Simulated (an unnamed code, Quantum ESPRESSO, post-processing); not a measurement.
Records of electronic-structure calculations.

```xyz
14
Lattice="3.440 0.000 0.000 1.720 2.432 0.000 0.000 0.000 33.543" Properties=species:S:1:pos:R:3 pbc="T T T" subject="1 layers of W in Li(110), on the host's sites: ballistic transmission" method="plane-wave DFT, PBE, JTH PAW pseudopotentials (and 3 further levels or steps)" program="Quantum ESPRESSO 7.5, the unnamed code and post-processing" settings_of_one_run="cutoff 45 Ry, smearing, Marzari-Vanderbilt smearing, smearing width 0.01 Ry, SCF threshold 1.00e-7 Ry, jth-pbe-2.0 potentials, 8×10×1 k-mesh, mpi ranks 2, pools 2, omp threads 1, 1 layers" notes="The mean rests on 43 distinct points, the heaviest weighing 0.03, and the mesh was not tested, so even the second digit is unsure. The geometry is as built, not relaxed, and the leads are short. Spin-orbit coupling is left out; depending on the atoms that carry the levels of interest, it can split and shift them by tenths of an eV to an eV or more." conductance_from_t_at_the_fermi_level_a_cell="0.462 G₀" conductance_per_area="428 S/μm²" lead_channels_per_spin="0.90" the_same_conductance_by_dft="0.461 G₀"
Li    0.000    0.000    0.000
Li    1.720    0.000    2.432
Li    0.000    0.000    4.865
Li    1.720    0.000    7.297
Li    0.000    0.000    9.730
Li    1.720    0.000   12.162
W     0.000    0.000   14.339
Li    1.720    0.000   16.516
Li    0.000    0.000   18.949
Li    1.720    0.000   21.381
Li    0.000    0.000   23.814
Li    1.720    0.000   26.246
Li    0.000    0.000   28.678
Li    1.720    0.000   31.111
```

Measured cost of this study's runs, whether or not they are used above (PBE, Li13W, 14 atoms), on shared hosts:

| program | run | k-mesh | cutoff | hardware | runs | wall time |
| --- | --- | --- | --- | --- | --- | --- |
| unnamed code | SCF and transmission | 8×10×1 | 420 eV | 2 threads of Arm Neoverse V2 | 1 | 44 s |

Each time is that of one step. Some steps read the files of earlier runs, which need not all be listed here.

[Logs are printed without paths, hosts, clocks, repeated set-up lines and the standing remarks that a program may print on its own settings, such as how far it seeks lower states.]

[Hosts, paths, dates, database ids (printed as entryN), source tags and the programs' standing remarks are cut or masked in the printed files.]

[Maps of the electrostatic potential energy from the unnamed code leave out the sawtooth potential of an applied field or a dipole correction, so their vacuum need not be flat; planar profiles and work functions include it.]
